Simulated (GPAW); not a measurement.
# Calculated records

```xyz
8
Lattice="4.299 0.000 0.000 0.000 4.299 0.000 0.000 0.000 35.280" Properties=species:S:1:pos:R:3 subject="Work function of a 8-layer slab of Sr(100) at several levels" method="GPAW, PAW setups; slab in vacuum (and 2 further levels or steps)" program="GPAW 26.7.0" settings_of_one_run="mode pw, cutoff 400 eV, PBE, k mesh (7, 7), fermi-dirac smearing, smearing width 0.1 eV, nbands 160, dipole on, probe 4.8 Å" cost="10 runs, 2.7 h in all on 1 thread of Arm Neoverse V1, shared host (the runs of this entry)" notes="The in-plane lattice was kept as typed, which isn’t the functional’s own and leaves some strain; spin-orbit coupling and temperature are left out." work_function_upper_and_lower_face="2.541 and 2.549 eV" dipole_along_the_normal="8.4e-4 e Å"
Sr    2.150    2.150    7.000
Sr    0.000    0.000   10.040
Sr    2.150    2.150   13.080
Sr    0.000    0.000   16.120
Sr    2.150    2.150   19.158
Sr    0.000    0.000   22.201
Sr    2.150    2.150   25.266
Sr    0.000    0.000   28.246
```

[Logs are printed without paths, hosts, clocks, repeated set-up lines and the standing remarks that a program may print on its own settings, such as how far it seeks lower states.]

[Hosts, paths, dates, database ids (printed as entryN), source tags and the programs' standing remarks are cut or masked in the printed files.]
